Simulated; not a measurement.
**CH on Zr(0001), bridge start, 2x2 cell: work function, bands and core levels**

Aim: how the adsorbate changes the work function, the valence spectrum and the core levels in CH on Zr(0001), bridge start, 2x2 cell.

Calculated with an electronic-structure code; DFT, PBE, plane-wave PAW, default files, scalar-relativistic.

## 1. The structure

The cell holds 4 atoms: 4 Zr. Cell: a = 3.230 Å, b = 3.230 Å, c = 22.755 Å, α = 90.0°, β = 90.0°, γ = 60.0°. It derives from Zr. Vacuum lies along c.

## 2. The clean face

The clean face is the reference for what the added atoms change.

File input.yaml:

```yaml
crystal:
  lattice:
    - [3.23, 0.0, 0.0]
    - [1.615, 2.7972620542, 0.0]
    - [0.0, 0.0, 22.755]
  atoms:
    - { symbol: Zr, position: [0.0, 0.0, 0.670402109] }
    - { symbol: Zr, position: [0.666666667, 0.666666667, 0.556800703] }
    - { symbol: Zr, position: [0.0, 0.0, 0.443199297] }
    - { symbol: Zr, position: [0.666666667, 0.666666667, 0.329597891] }
kpoints:
  mp_grid: { grid: [18, 18, 1] }
scf:
  occupations: { method: fermi_dirac, width: 0.05 }
  n_extra_bands: 12
hamiltonian:
  xc: pbe
  pseudopotentials: { kind: paw }
output:
  forces: true
  write_potential: true
  volumetric_format: []
  dos:
    projected: true
    de: 0.05
    e_range: [-30, 12]
    method: { smearing: { sigma: 0.1, scheme: gaussian } }
efield:
  axis: 3
  dipole_correction: true
relax:
  f_tol: 0.03
  max_steps: 50
  constraints: [{ sites: [2, 3] }]
```

Run with:

```sh
dft run input.yaml --threads 8 --pin off --max-ram 20480MiB --backend cpu --events-out ev --progress --plain --runs-dir out
```

Numbers of over 12 decimals in the logs are rounded to 6 here.

Output:

```text
scf.n_extra_bands = 12 over 24 filled bands (N_el = 48.0): the run solves 36 bands
Engine: dft, aarch64-unknown-linux-gnu
Pseudopotentials: kind: paw
Pseudopotential: Zr, paw, valence charge 12, recommended cutoff 420 eV (normal), Zr.paw
Functional definition: PBE
  parameter kappa = 0.804
  parameter beta = 0.066725
  exchange = pbe_x(kappa = kappa, mu = beta*pi^2/3)
  correlation = pbe_c(beta = beta)
Crystal: 4 atoms, lattice volume = 205.595 Å³
Basis set: ecut = 420 eV, 4109 PW (Γ), exchange–correlation on 48×48×320 points (8 copies of the dense FFT grid, shifted against one another)
Bands: 36, of which v1, the nominal top of the filled ones, is band 24 counted from 1 (23 counted from 0)
Symmetry: 6 space group operations
k-points: 37 of 324 (time reversal used)
Non-local potential: Zr, projectors of the file, l = 0: 3, l = 1: 2, l = 2: 2, l = 3: 2
PAW form: soft (Blöchl's): semilocal exchange-correlation on the pseudo side does not see the compensation charge
PAW one-centre angular grid: Zr, 590 points (default); XC on 64 Gauss nodes
Initial density: superposition of atomic densities (neutral atoms: chi_scale 0, normalization atom), corrected by the library's trained network
Initial wavefunctions: pseudopotential atomic-orbital guess
Functional: x = pbe(κ = 0.804, μ = 0.219515), c = pbe(β = 0.066725)
SCF iter   1: F=—  HF=-16733.460048 eV  |F-HF|=—  |Δ(HF+E_count)|=         —  Δρ=5.03e-3  dr2=5.61e-1  ethr=1.77e-3  p=0.000 e·Å  D=6.24e-14 V/Å  ΔV_dip=-0.00 eV  dr2_dipole=1.52e-5  V_vac-E_F(+/−)=4.14/4.14 eV  ⟨swp⟩=5.5  Hψ=5623  notcnv=0  defer=12
efield: sawtooth ramp at fractional position 0.9500 (placed from the atoms, in the widest stretch of the axis that holds none; the zero of the levels goes with the place), width 0.1000; the density the first Hamiltonian is built on has a dipole p = 0.000 e·Å; the dipole correction subtracts the counter field D = 6.24e-14 V/Å, which shifts the + side's vacuum level by -0.00 eV against the − side's; the planar-averaged density in the ramp window peaks in size at 7.5e-5 e/Å³
preconditioner: auto → LDOS  [metal: Δε(μ)=0.020 eV  Ē_g=3.546 eV  σ=0.050 eV  W_gap=0.10  n_scr=14 (ndim 8)  ℏωp=10.4 eV  f_vac=0.462  D(μ)=7.38/eV (n_scr^D=72)  β→1.0]
SCF iter   2: F=—  HF=-16733.448030 eV  |F-HF|=—  |Δ(HF+E_count)|=   1.20e-2  Δρ=1.31e-3  dr2=9.06e-3  ethr=1.17e-3  p=0.000 e·Å  D=1.84e-5 V/Å  ΔV_dip=-0.00 eV  dr2_dipole=1.40e-5  V_vac-E_F(+/−)=4.16/4.16 eV  ⟨swp⟩=1.4  Hψ=1648  notcnv=0  defer=34
SCF iter   3: F=—  HF=-16733.448413 eV  |F-HF|=—  |Δ(HF+E_count)|=   3.84e-4  Δρ=4.71e-4  dr2=3.19e-3  ethr=1.89e-5  p=0.000 e·Å  D=2.74e-6 V/Å  ΔV_dip=-0.00 eV  dr2_dipole=2.42e-7  V_vac-E_F(+/−)=4.17/4.17 eV  ⟨swp⟩=2.4  Hψ=1897  notcnv=0  defer=76
SCF iter   4: F=—  HF=-16733.448494 eV  |F-HF|=—  |Δ(HF+E_count)|=   8.05e-5  Δρ=1.88e-4  dr2=2.17e-4  ethr=6.64e-6  p=-0.000 e·Å  D=-2.79e-6 V/Å  ΔV_dip=0.00 eV  dr2_dipole=1.58e-8  V_vac-E_F(+/−)=4.17/4.17 eV  ⟨swp⟩=1.0  Hψ=1254  notcnv=0  defer=76
iter 5 did not close the SCF: its close was put off for the readings that it lacked (scf_convergence_deferred on its scf_iter line)
SCF iter   5: F=-16733.448502 eV  HF=-16733.448500 eV  |F-HF|=1.80e-6  |Δ(HF+E_count)|=   6.88e-6  Δρ=6.21e-5  dr2=1.18e-5  ethr=4.51e-7  p=-0.000 e·Å  D=-1.94e-6 V/Å  ΔV_dip=0.00 eV  dr2_dipole=9.76e-9  V_vac-E_F(+/−)=4.17/4.17 eV  ⟨swp⟩=2.1  Hψ=1652  notcnv=0  defer=76
SCF iter   6: F=-16733.448506 eV  HF=-16733.448506 eV  |F-HF|=3.81e-7  |Δ(HF+E_count)|=   5.38e-6  Δρ=2.08e-5  dr2=1.88e-6  ethr=2.45e-8  p=-0.000 e·Å  D=-9.51e-7 V/Å  ΔV_dip=0.00 eV  dr2_dipole=1.60e-9  V_vac-E_F(+/−)=4.17/4.17 eV  ⟨swp⟩=12.5  Hψ=10855  notcnv=0
WARN: efield: at this solve's end the planar-averaged density reaches 1.23e-5 e/Å³ inside the ramp window [0.9061, 0.0939] (bound 1e-5 e/Å³); the window's nearer edge stands 5.36 Å from this solve's nearest atom along the axis. Its work functions, free energy, forces, stress, dipole, levels and responses can be off, and this figure does not tell by how much. A short vacuum, a low `basis.ecutwfc` or `basis.ecutrho_ratio` and negative occupations (`scf.occupations.method`) can put density there. See the manual's quickstart, § The vacuum guard
SCF 1 converged in 6 iterations: F = -16733.448506 eV  dr2 = 1.88e-6
  greatest PAW one-centre occupation: 0.996 electrons in one spin orbital (limit 2), on the Zr atom at site 3 (counted from 0), in its partial waves of l = 0
relax step   1: F+E_penalty+E_count = -16733.44850620 eV  Δ(F+E_penalty+E_count) = +0.000e0 eV  max|allowed force component| = 6.210e-1 eV/Å  Δτ_max = 0.0000 Å  (6 SCF iters, dr2 threshold 2.25e-5 eV, accepted)
Initial density: handed on by an earlier stage of this run
Initial wavefunctions: those handed on with the density
SCF iter   1: F=—  HF=-16733.588637 eV  |F-HF|=—  |Δ(HF+E_count)|=         —  Δρ=8.11e-3  dr2=1.67e0  ethr=3.10e-3  p=-0.000 e·Å  D=-1.32e-6 V/Å  ΔV_dip=0.00 eV  dr2_dipole=1.89e-1  V_vac-E_F(+/−)=4.16/4.16 eV  ⟨swp⟩=3.8  Hψ=3386  notcnv=0  defer=66
efield: sawtooth ramp at fractional position 0.9500 (handed on by an earlier solve), width 0.1000; the density the first Hamiltonian is built on has a dipole p = -0.000 e·Å; the dipole correction subtracts the counter field D = -1.32e-6 V/Å, which shifts the + side's vacuum level by +0.00 eV against the − side's; the planar-averaged density in the ramp window peaks in size at 1.3e-5 e/Å³
preconditioner: auto → LDOS  [metal: Δε(μ)=0.012 eV  Ē_g=3.621 eV  σ=0.050 eV  W_gap=0.06  n_scr=14 (ndim 8)  ℏωp=10.4 eV  f_vac=0.468  D(μ)=6.92/eV (n_scr^D=58)  β→1.0]
SCF iter   2: F=—  HF=-16733.496097 eV  |F-HF|=—  |Δ(HF+E_count)|=   9.25e-2  Δρ=4.90e-3  dr2=2.39e-1  ethr=3.10e-3  p=0.011 e·Å  D=1.01e-2 V/Å  ΔV_dip=-0.23 eV  dr2_dipole=4.12e-2  V_vac-E_F(+/−)=3.95/4.18 eV  ⟨swp⟩=2.1  Hψ=2208  notcnv=0  defer=74
SCF iter   3: F=—  HF=-16733.477907 eV  |F-HF|=—  |Δ(HF+E_count)|=   1.82e-2  Δρ=1.97e-3  dr2=5.40e-2  ethr=4.98e-4  p=0.005 e·Å  D=4.81e-3 V/Å  ΔV_dip=-0.11 eV  dr2_dipole=9.21e-3  V_vac-E_F(+/−)=4.08/4.19 eV  ⟨swp⟩=2.6  Hψ=2081  notcnv=0  defer=74
SCF iter   4: F=—  HF=-16733.472884 eV  |F-HF|=—  |Δ(HF+E_count)|=   5.02e-3  Δρ=4.36e-4  dr2=5.42e-3  ethr=1.13e-4  p=0.005 e·Å  D=4.41e-3 V/Å  ΔV_dip=-0.10 eV  dr2_dipole=2.12e-3  V_vac-E_F(+/−)=4.09/4.19 eV  ⟨swp⟩=2.3  Hψ=1855  notcnv=0  defer=74
[...]
SCF iter   3: F=—  HF=-16733.493828 eV  |F-HF|=—  |Δ(HF+E_count)|=   3.51e-3  Δρ=7.23e-4  dr2=4.08e-3  ethr=1.16e-4  p=0.001 e·Å  D=1.27e-3 V/Å  ΔV_dip=-0.03 eV  dr2_dipole=1.04e-4  V_vac-E_F(+/−)=4.16/4.19 eV  ⟨swp⟩=2.0  Hψ=1980  notcnv=0  defer=73
SCF iter   4: F=—  HF=-16733.493109 eV  |F-HF|=—  |Δ(HF+E_count)|=   7.20e-4  Δρ=2.02e-4  dr2=1.56e-4  ethr=8.51e-6  p=0.001 e·Å  D=8.64e-4 V/Å  ΔV_dip=-0.02 eV  dr2_dipole=3.19e-5  V_vac-E_F(+/−)=4.17/4.19 eV  ⟨swp⟩=2.1  Hψ=1970  notcnv=0  defer=75
SCF iter   5: F=-16733.493143 eV  HF=-16733.493151 eV  |F-HF|=8.34e-6  |Δ(HF+E_count)|=   4.28e-5  Δρ=6.62e-5  dr2=1.64e-5  ethr=3.68e-8  p=0.001 e·Å  D=6.28e-4 V/Å  ΔV_dip=-0.01 eV  dr2_dipole=1.21e-6  V_vac-E_F(+/−)=4.17/4.18 eV  ⟨swp⟩=14.5  Hψ=11624  notcnv=0
WARN: efield: at this solve's end the planar-averaged density reaches 1.04e-5 e/Å³ inside the ramp window [0.9048, 0.0927] (bound 1e-5 e/Å³); the window's nearer edge stands 5.39 Å from this solve's nearest atom along the axis. Its work functions, free energy, forces, stress, dipole, levels and responses can be off, and this figure does not tell by how much. A short vacuum, a low `basis.ecutwfc` or `basis.ecutrho_ratio` and negative occupations (`scf.occupations.method`) can put density there. See the manual's quickstart, § The vacuum guard
SCF 3 converged in 5 iterations: F = -16733.493143 eV  dr2 = 1.64e-5
relax step   3: F+E_penalty+E_count = -16733.49314299 eV  Δ(F+E_penalty+E_count) = -2.055e-2 eV  max|allowed force component| = 6.888e-2 eV/Å  Δτ_max = 0.0614 Å  (5 SCF iters, dr2 threshold 1.77e-5 eV, accepted)
SCF iter   1: F=—  HF=-16733.494416 eV  |F-HF|=—  |Δ(HF+E_count)|=         —  Δρ=6.57e-4  dr2=1.44e-2  ethr=2.00e-4  p=0.001 e·Å  D=6.28e-4 V/Å  ΔV_dip=-0.01 eV  dr2_dipole=3.05e-3  V_vac-E_F(+/−)=4.17/4.18 eV  ⟨swp⟩=2.2  Hψ=2245  notcnv=0  defer=72
efield: sawtooth ramp at fractional position 0.9488 (handed on by an earlier solve), width 0.1000; the density the first Hamiltonian is built on has a dipole p = 0.001 e·Å; the dipole correction subtracts the counter field D = 6.28e-4 V/Å, which shifts the + side's vacuum level by -0.01 eV against the − side's; the planar-averaged density in the ramp window peaks in size at 1.0e-5 e/Å³
preconditioner: auto → LDOS  [metal: Δε(μ)=0.013 eV  Ē_g=3.573 eV  σ=0.050 eV  W_gap=0.07  n_scr=14 (ndim 8)  ℏωp=10.4 eV  f_vac=0.465  D(μ)=7.40/eV (n_scr^D=72)  β→1.0]
SCF iter   2: F=—  HF=-16733.493859 eV  |F-HF|=—  |Δ(HF+E_count)|=   5.57e-4  Δρ=3.31e-4  dr2=9.55e-4  ethr=3.00e-5  p=0.001 e·Å  D=1.10e-3 V/Å  ΔV_dip=-0.02 eV  dr2_dipole=1.00e-6  V_vac-E_F(+/−)=4.16/4.18 eV  ⟨swp⟩=1.0  Hψ=1628  notcnv=0  defer=72
SCF iter   3: F=—  HF=-16733.493817 eV  |F-HF|=—  |Δ(HF+E_count)|=   4.19e-5  Δρ=1.34e-4  dr2=1.77e-4  ethr=1.99e-6  p=0.001 e·Å  D=8.84e-4 V/Å  ΔV_dip=-0.02 eV  dr2_dipole=2.48e-6  V_vac-E_F(+/−)=4.16/4.18 eV  ⟨swp⟩=2.1  Hψ=1839  notcnv=0  defer=72
SCF iter   4: F=—  HF=-16733.493796 eV  |F-HF|=—  |Δ(HF+E_count)|=   2.17e-5  Δρ=2.85e-5  dr2=8.64e-6  ethr=3.69e-7  p=0.001 e·Å  D=9.43e-4 V/Å  ΔV_dip=-0.02 eV  dr2_dipole=9.20e-7  V_vac-E_F(+/−)=4.16/4.18 eV  ⟨swp⟩=2.2  Hψ=1732  notcnv=0  defer=72
SCF iter   5: F=—  HF=-16733.493673 eV  |F-HF|=—  |Δ(HF+E_count)|=   1.23e-4  Δρ=8.76e-6  dr2=3.06e-7  ethr=1.80e-8  p=0.001 e·Å  D=9.68e-4 V/Å  ΔV_dip=-0.02 eV  dr2_dipole=3.69e-10  V_vac-E_F(+/−)=4.16/4.18 eV  ⟨swp⟩=1.7  Hψ=1507  notcnv=0  defer=72
SCF iter   6: F=-16733.493673 eV  HF=-16733.493673 eV  |F-HF|=4.30e-9  |Δ(HF+E_count)|=   9.12e-8  Δρ=2.43e-6  dr2=2.10e-8  ethr=2.08e-10  p=0.001 e·Å  D=9.75e-4 V/Å  ΔV_dip=-0.02 eV  dr2_dipole=1.43e-9  V_vac-E_F(+/−)=4.16/4.18 eV  ⟨swp⟩=12.7  Hψ=9096  notcnv=0
WARN: efield: at this solve's end the planar-averaged density reaches 1.02e-5 e/Å³ inside the ramp window [0.9048, 0.0927] (bound 1e-5 e/Å³); the window's nearer edge stands 5.39 Å from this solve's nearest atom along the axis. Its work functions, free energy, forces, stress, dipole, levels and responses can be off, and this figure does not tell by how much. A short vacuum, a low `basis.ecutwfc` or `basis.ecutrho_ratio` and negative occupations (`scf.occupations.method`) can put density there. See the manual's quickstart, § The vacuum guard
SCF 4 converged in 6 iterations: F = -16733.493673 eV  dr2 = 2.10e-8
relax step   4: F+E_penalty+E_count = -16733.49367284 eV  Δ(F+E_penalty+E_count) = -5.298e-4 eV  max|allowed force component| = 2.473e-2 eV/Å  Δτ_max = 0.0110 Å  (6 SCF iters, accepted)
NSCF: frozen V_eff on 37 k-points
the band table was solved once a step of the walk had ended and its energy, with any forces and stress, was formed, with the checks that follow a solve (6172 applications of the Hamiltonian). They found nothing against the state; the energy, forces and stress were not computed again (output.eigenvalues in the input reference)
WARN: The output density's exchange-correlation potential varies sharply where the density is thin. Do not read a vacuum level from v_tot or v_xc, or from such a field of the output density. On a cell that repeats whose density bears no net charge and no dipole along the vacuum's axis use v_es (v_loc + v_h of the components); under efield.dipole_correction with no amplitude use v_es + v_field, which holds any externa [...]
SCF converged after 6 iterations
Free energy (F): -16733.493673 eV
Harris-Foulkes:  -16733.493673 eV  (|F-HF|=4.30e-9)
Internal energy: -16733.434026 eV  (E = F + TS)
E sigma→0 (E₀):  -16733.463850 eV
Entropy (-TS):   -0.059646 eV (-14.912 meV/atom)
Fermi energy:    4.185520 eV
Dipole field:    D = 0.001025 V/Å  (p = 0.001164 e·Å, saw-weighted, corrected)
Work function:   Φ+ = 4.1589 eV   Φ− = 4.1823 eV
Levels:          The Fermi level and band energies are counted from a zero that moves with the ramp; work functions are not
Vacuum region:   at the solve's end the planar-averaged density reaches 1.02e-5 e/Å³ inside the ramp window [0.9048, 0.0927] (bound 1e-5 e/Å³)
--- Per-component energies (eV) ---
  E_band       = -857.750134
  E_kinetic    = 1325.804277
  E_local      = -29614.384330  (includes V_loc(G=0)·N_el)
  E_nonlocal   = 323.541957
  E_hartree    = 14094.149076
  E_xc         = -642.804206
  E_vxc        = -758.561517  (∫ρ·V_xc dr)
  E_paw        = -11816.647275  (= ΣΔE_a)
  E_vpaw       = -322.451349  (= ΣTr[D̂ρ^β])
  E_aug_tail   = 0.000098  (compensation charges beyond the density's cutoff)
  E_efield     = 0.000001  (sawtooth field / dipole correction)
  E_vefield    = -0.001702  (∫n·V_field dr)
  E_ewald      = 9596.906375
  E_smearing   = -0.059646  (= −TS)
  E_closure    = -0.000000  (closes the sum)
  Σ components = -16733.493673   (vs F -16733.493673, Δ=0.00e0)
--- Forces (eV/Å), atoms counted from 1 ---
  atom   1  Zr     0.00000000     0.00000000     0.00304988
  atom   2  Zr     0.00000000    -0.00000000    -0.02473168
  atom   3  Zr     0.00000000     0.00000000    -0.50665383
  atom   4  Zr    -0.00000000     0.00000000     0.52829805
  max |Σ_I F_I| component: 3.76e-5 eV/Å
--- Band table (eV; the first three rows and the last of 37) ---
  k-point 0: bands = [... 20 lower, 3.9329, 4.2358, 4.7262, 4.8150, 4.9547, 4.9547, 5.0520, 5.0520, ... 8 higher]
  k-point 1: bands = [... 20 lower, 3.8917, 4.2370, 4.6202, 4.6880, 4.9041, 5.0092, 5.0217, 5.1219, ... 8 higher]
  k-point 2: bands = [... 20 lower, 3.7568, 4.1526, 4.3788, 4.4838, 4.6935, 4.8426, 5.1105, 5.2078, ... 8 higher]
  k-point 36: bands = [... 20 lower, 3.1487, 3.3630, 3.4368, 4.2308, 4.2468, 4.2951, 4.3473, 4.4526, ... 8 higher]
--- Relaxed structure (4 steps of the walk, 4 accepted, 0 SCFs on fresh bases) ---
  F+E_penalty+E_count = -16733.49367284 eV   max|allowed force component| = 2.473e-2 eV/Å
  atoms:
    - { symbol: Zr, position: [7.259806923507477e-19, 0, 0.667618] }
    - { symbol: Zr, position: [0.666667, 0.666667, 0.560772] }
    - { symbol: Zr, position: [0.0, 0.0, 0.443199] }
    - { symbol: Zr, position: [0.666667, 0.666667, 0.329598] }
```

It took 8.4 s on 8 threads of Arm Neoverse V2, shared host; peak memory 0.82 GiB.

The steps of the relaxation:

```csv
step,energy less that of the first step (eV),largest force component (eV/Å)
1,0.0000,0.6210
2,-0.0241,0.5316
3,-0.0446,0.0689
4,-0.0452,0.0247
```

The run keeps the 6 symmetry operations that it works with, so distortions that break them were not tested.

The atoms that moved most (Å):

```csv
atom,dx,dy,dz,length
Zr2,0.000,0.000,0.090,0.090
Zr1,0.000,0.000,-0.063,0.063
```

This step gave:

| Property | Result |
| --- | --- |
| free energy | -16733.4937 eV |
| energy at zero smearing | -16733.4638 eV |
| smearing term TS | 0.05965 eV |
| Fermi energy | 4.186 eV |
| symmetry operations | 6 |
| zero of energy | Fermi level |
| share of occupied states in no projected shell | 0.0069 of the occupied states in the window |
| DOS at the Fermi level | 7.377 states/eV/cell |
| work function, upper face | 4.159 eV |
| work function, lower face | 4.181 eV |

Simulated valence spectra by photon energy, shown to 13 eV, since a deeper line would dwarf them at some energies; the 100 % can be that line's tail at the edge; this run's widths, added to any smearing of the DOS itself: Gaussian 0.3 eV, Lorentzian 0.2 eV. Intensity against binding energy, zero at the Fermi level; values in % of the maximum within 13 eV:

```csv
binding energy (eV),21.2 eV,100 eV,600 eV,1486.7 eV,9251.7 eV
-1.0,2.17,2.27,2.22,2.28,2.41
-0.5,5.68,5.82,5.73,5.80,5.61
0.0,49.7,50.5,49.8,50.0,45.1
0.5,75.5,76.6,75.7,76.0,69.4
1.0,96.1,95.8,95.7,95.2,77.7
1.5,70.4,70.6,70.2,70.0,59.4
2.0,73.2,77.1,74.4,76.0,90.7
2.5,52.7,61.2,55.1,58.3,99.3
3.0,18.0,26.8,20.7,24.4,73.3
3.5,5.35,12.0,7.50,10.4,48.7
4.0,2.31,7.53,4.02,6.31,36.8
4.5,1.21,4.61,2.35,3.87,24.0
5.0,0.728,2.92,1.48,2.49,15.6
5.5,0.499,1.00,0.699,0.955,3.79
6.0,0.380,0.591,0.486,0.616,1.70
6.5,0.302,0.461,0.393,0.502,1.27
7.0,0.247,0.384,0.333,0.435,1.08
7.5,0.206,0.332,0.291,0.391,0.971
8.0,0.175,0.296,0.261,0.361,0.910
8.5,0.150,0.270,0.238,0.341,0.876
9.0,0.130,0.251,0.222,0.328,0.862
9.5,0.114,0.238,0.210,0.320,0.861
10.0,0.101,0.228,0.201,0.316,0.871
10.5,0.0901,0.222,0.195,0.317,0.891
11.0,0.0808,0.219,0.192,0.320,0.919
11.5,-,0.218,0.191,0.326,0.954
12.0,-,0.219,0.192,0.336,0.998
12.5,-,0.223,0.194,0.348,1.05
```

From the Fermi level. Table of planar mean, electrostatic potential by z:

z (Å), planar mean, electrostatic potential (eV) and a bar from the least value:
```
      0.0        4.2 ##############################
      0.5        4.2 ##############################
      1.0        4.2 ##############################
      1.5        4.2 ##############################
      2.0        4.2 ##############################
      2.5        4.2 ##############################
      3.0        4.2 ##############################
      3.5        4.2 ##############################
      4.0        4.2 ##############################
      4.5        4.1 ##############################
      5.0        3.9 ##############################
      5.5        3.4 #############################
      6.0        2.0 ###########################
      6.5       -1.8 ######################
      7.0      -11.4 #########
      7.5      -18.0 
      8.0      -11.0 ##########
      8.5       -1.5 ######################
      9.0       -0.8 #######################
      9.5       -8.9 ############
     10.0      -17.6 #
     10.5      -12.9 #######
     11.0       -2.5 #####################
     11.5        0.1 #########################
     12.0       -5.1 #################
     12.5      -15.8 ###
     13.0      -15.9 ###
     13.5       -5.5 #################
     14.0       -1.1 #######################
     14.5       -6.5 ################
     15.0      -16.7 ##
     15.5      -15.4 ####
     16.0       -4.7 ##################
     16.5        0.9 ##########################
     17.0        3.0 ############################
     17.5        3.8 #############################
     18.0        4.0 ##############################
     18.5        4.1 ##############################
     19.0        4.1 ##############################
     19.5        4.2 ##############################
     20.0        4.2 ##############################
     20.5        4.2 ##############################
     21.0        4.2 ##############################
     21.5        4.2 ##############################
     22.0        4.2 ##############################
     22.5        4.2 ##############################
```

Recipe: projected DOS times atomic cross section and asymmetry factor (linear light, 54.7° from the polarisation), occupied states only, Fermi edge at 300 K, a Lorentzian width of 0.2 eV growing by 0 eV per eV of binding energy, and a resolution of 0.3 eV. Each atom is damped by exp[−depth/(λ cos θ)], θ = 0° from the normal, λ from the universal curve. Curves are cut 10 eV under the photon energy, above any shell that the free atom's threshold puts out of reach, or at the lower edge of the window: 11.2 eV at 21.2 eV, 29.1 eV at 100 eV, 29.1 eV at 600 eV, 29.1 eV at 1486.7 eV and 29.1 eV at 9251.7 eV. Matrix elements of the solid and inelastic losses aren't modelled, nor non-dipole terms, which matter above 3 keV.

How the area divides among the shells (%):

```csv
shell,21.2 eV,100 eV,600 eV,1486.7 eV,9251.7 eV
Zr 5s,0.2,2.7,1.0,1.2,3.4
Zr 4p,0.0,79.2,77.5,87.7,94.6
Zr 4d,99.8,18.1,21.4,11.0,1.9
```

At the Fermi level the DOS is 7.38 states/eV a cell, and on the broadened curves Zr 4d holds 86 % of the total there.

[end of part 1 of 6]

[Logs are printed without paths, hosts, clocks, repeated set-up lines and the standing remarks that a program may print on its own settings, such as how far it seeks lower states.]

[Hosts, paths, dates, database ids (printed as entryN), source tags and the programs' standing remarks are cut or masked in the printed files.]

[Maps of the electrostatic potential energy from the program leave out the sawtooth potential of an applied field or a dipole correction, so their vacuum need not be flat; work functions include it.]
